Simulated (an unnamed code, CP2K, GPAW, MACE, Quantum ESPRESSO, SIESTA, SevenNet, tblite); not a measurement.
**Random packing of Ge3N4 (70 atoms): other programs against plane waves**

One geometry of random packing of Ge3N4 (70 atoms) is solved by several programs and methods. How far do their forces lie from a plane-wave PBE run?

Results are calculated, not measured.

**1. The structure**

The cell holds 70 atoms (30 Ge and 40 N), with edges of 9.95, 9.95 and 9.95 Å. Recipe: 70 atoms (30 Ge, 40 N) packed at random in a cube at 4.62 g/cm³ and pushed apart as soft spheres, cations and anions kept from their own kind; a start for melting by ab initio MD, not an equilibrated structure. Then every atom was moved at random, 0.02 Å r.m.s. a Cartesian component. The density is 4.62 g/cm³.

**2. The reference input**

Quantum ESPRESSO 7.5: Kohn-Sham DFT, PBE, SSSP efficiency 1.3.0 pseudopotentials, plane waves. Its input, pw.in:

```
&control
  calculation = 'scf'
  pseudo_dir = './pseudo'
  outdir = './tmp'
  disk_io = 'none'
  tprnfor = .true.
  tstress = .true.
/
&system
  ibrav = 0
  nat = 70
  ntyp = 2
  ecutwfc = 60
  ecutrho = 480
  nosym = .true.
  occupations = 'smearing'
  smearing = 'fd'
  degauss = 0.003675
/
&electrons
  conv_thr = 3.5e-07
  electron_maxstep = 100
  mixing_beta = 0.4
  mixing_mode = 'plain'
  diagonalization = 'david'
/
ATOMIC_SPECIES
Ge 72.630 Ge.upf
N 14.007 N.upf
CELL_PARAMETERS angstrom
9.94600 0.00000 0.00000
0.00000 9.94600 0.00000
0.00000 0.00000 9.94600
ATOMIC_POSITIONS crystal
Ge 0.42489 0.01424 0.64456
Ge 0.24427 0.56144 0.90004
Ge 0.43979 0.86039 0.31437
Ge 0.28480 0.29312 0.84952
[... 64 atom lines left out ...]
N 0.03434 0.21511 0.02536
N 0.64156 0.96651 0.25171
K_POINTS gamma
```

```console
$ OMP_NUM_THREADS=1 mpirun -np 4 pw.x -in pw.in > output.txt
```

Wall time 5.5 min (4 MPI ranks of Intel Xeon Platinum 8375C at 2.90GHz (Ice Lake), shared host); peak memory 3.5 GiB; 22 min of CPU time.

It converged with an r.m.s. force component of 1.1 eV/Å and a pressure of -5.8 GPa.

**3. The other programs**

- CP2K 2026.2: Gaussian basis with GTH pseudopotentials and a plane-wave density; labels give functional, basis (MOLOPT sets; SR short-range, UZH the newer set with its own potentials), grid cutoff/relative cutoff and solver (OT: orbital transformation; TRS4, TC2, SIGN: linear-scaling purification with its sparsity filter), or its built-in tight binding.
- GPAW 26.7.0: PAW with atomic orbitals (LCAO), plane waves or a real-space grid of spacing h.
- MACE: machine-learned potential, published weights.
- SIESTA 5.4.2: numerical atomic orbitals, whose automatically made sets are far from complete, with PseudoDojo norm-conserving potentials that we converted to its format (checked against plane waves on the same files for H, C, O, Si, Ge and Ca alone); labels give functional, basis size, energy shift and mesh cutoff.
- SevenNet: machine-learned potential, published weights.
- tblite 0.8.0: extended tight binding, driven from Python.

All use the same cell and atoms, and the electronic-structure runs the same k-mesh.

**4. Side by side**

Differences are against the reference: forces as r.m.s. over components, share as that over the reference's r.m.s. force, slope as the fitted ratio of a run's forces to the reference's.

```csv
run,"Δ force, r.m.s. (meV/Å)",share (%),slope,Δ pressure (GPa),cores,CPU time,memory (GiB)
reference,-,-,-,-,4,22 min,3.5
"CP2K PBE+D3(BJ), DZVP-MOLOPT-SR, 600/50 Ry, diagonalisation",93.9,8.20,1.007,0.27,4,-,-
"CP2K PBE, DZVP-MOLOPT-SR, 210/50 Ry, diagonalisation (coarse)",91.1,7.96,1.014,1.90,2,-,-
"CP2K PBE, DZVP-MOLOPT-SR, 600/50 Ry, diagonalisation",80.9,7.07,1.017,1.87,4,-,-
"CP2K PBE, SZV-MOLOPT-SR, 600/50 Ry, diagonalisation (coarse)",569,49.7,1.155,9.26,2,-,-
"GPAW PBE, LCAO dzp, h 0.18 Å",271,23.7,1.061,-,1,-,-
"GPAW PBE, LCAO sz(dzp), h 0.18 Å (coarse)",833,72.7,1.159,-,1,-,-
"GPAW PBE, LCAO szp(dzp), h 0.18 Å (coarse)",444,38.8,1.087,-,1,-,-
"GPAW PBE, plane waves 550 eV",108,9.47,1.027,-8.20,2,-,-
MACE MP-0b3 medium potential,579,50.6,0.650,-1.87,1,-,-
MACE MPA-0 medium potential,387,33.8,0.914,-0.201,1,-,-
"SIESTA PBE, DZ, shift 0.01 Ry, mesh 500 Ry (coarse)",569,49.7,1.127,3.57,1,-,-
"SIESTA PBE, DZP, shift 0.01 Ry, mesh 150 Ry (coarse)",320,27.9,1.063,3.89,1,-,-
"SIESTA PBE, DZP, shift 0.01 Ry, mesh 500 Ry",322,28.1,1.064,3.67,2,-,-
"SIESTA PBE, DZP, shift 0.02 Ry, mesh 500 Ry",266,23.3,1.071,0.386,2,-,-
"SIESTA PBE, SZ, shift 0.02 Ry, mesh 500 Ry (coarse)",853,74.5,1.226,4.15,1,-,-
SevenNet 0 potential,595,51.9,0.822,-2.56,1,-,-
tblite GFN1-xTB,735,64.2,0.674,-2.78,1,-,-
```

Rows marked coarse were listed beforehand as settings not expected to be converged; some can still land near the reference.

Runs without a result: CP2K GFN1-xTB, diagonalisation (not converged).

CPU time is summed over cores on shared hosts, so it is rough.

**5. Findings**

Forces lie from 7.1 % (CP2K PBE, DZVP-MOLOPT-SR, 600/50 Ry, diagonalisation) to 74 % (SIESTA PBE, SZ, shift 0.02 Ry, mesh 500 Ry, coarse) of the reference's r.m.s. force of 1.1 eV/Å away from it. Other PBE runs on plane waves or a grid: GPAW PBE, plane waves 550 eV 9.5 % of the r.m.s. force; potentials, cutoffs or grids differ between them, and this table alone doesn't tell which side is nearer the exact PBE result. The PBE runs in local orbitals, coarse settings apart, differ by 7.1 % (CP2K PBE, DZVP-MOLOPT-SR, 600/50 Ry, diagonalisation) to 28 % (SIESTA PBE, DZP, shift 0.01 Ry, mesh 500 Ry); basis, grid and potentials can all enter. Tight binding differs by 64 % (tblite GFN1-xTB); it is another model, with fitted parameters of its own, and the xTB methods hold dispersion.

Machine-learned potentials differ by 34 % (MACE MPA-0 medium potential) to 52 % (SevenNet 0 potential); they were trained on other programs' data. Among those trained on PBE data the slope goes as low as 0.65, with a correlation of 0.87, so directions differ as well as sizes. Rows with another functional or a dispersion term differ by 8.2 % (CP2K PBE+D3(BJ), DZVP-MOLOPT-SR, 600/50 Ry, diagonalisation), which mixes the change of model with differences of basis and potentials. Runs with settings chosen to be coarse differ by 8.0 % (CP2K PBE, DZVP-MOLOPT-SR, 210/50 Ry, diagonalisation) to 74 % (SIESTA PBE, SZ, shift 0.02 Ry, mesh 500 Ry), their programs' other errors included. From CP2K PBE, DZVP-MOLOPT-SR, 210/50 Ry, diagonalisation to the finer CP2K PBE, DZVP-MOLOPT-SR, 600/50 Ry, diagonalisation the share falls from 8.0 to 7.1 %. From SIESTA PBE, DZP, shift 0.01 Ry, mesh 150 Ry to the finer SIESTA PBE, DZP, shift 0.01 Ry, mesh 500 Ry the share goes from 27.9 to 28.1 %, so the grid isn't what parts these runs from the reference. Pressures at PBE, coarse settings apart, lie -8.20 to +3.67 GPa from the reference's.

**Limits.** Periodic xTB results under one method name differ between programs and library versions. The potentials hold different valence shells: 620 electrons in the reference, 320 in CP2K with SZV-MOLOPT-SR and 320 in GPAW; this bears on differences. GPAW's setups keep the filled d shell of Ge in the core. The reference's pressure holds the uncorrected Pulay stress of its 60 Ry basis, so small pressure differences may be the reference's own error. Machine-learned potentials mimic data converged in k, so the reference's own k-point error enters their differences. The electronic-structure runs sample only Γ, in a cell whose shortest periodic width is 10 Å, which is coarse for a cell with partly filled levels. The reference's pressure of -5.8 GPa reflects the volume that the recipe set, positions that aren't this level's minimum and the basis. CP2K warns in some runs that its smearing reaches the highest orbitals computed, so too few empty orbitals were added. Spin–orbit coupling is left out. The reference has no spin polarisation, so local moments can't form. Where levels are smeared, the DFT runs use Fermi–Dirac occupations at 580 K (0.05 eV), and energies are free energies. The atoms were displaced at random, and shares hang on the size of the forces that this gives. The reference's cutoffs and mesh weren't converged further here.

[Logs are printed without paths, hosts, clocks, repeated set-up lines and the standing remarks that a program may print on its own settings, such as how far it seeks lower states.]

[Hosts, paths, dates, database ids (printed as entryN), source tags and the programs' standing remarks are cut or masked in the printed files.]

[Cells were taken only where this reference lay near another plane-wave run.]
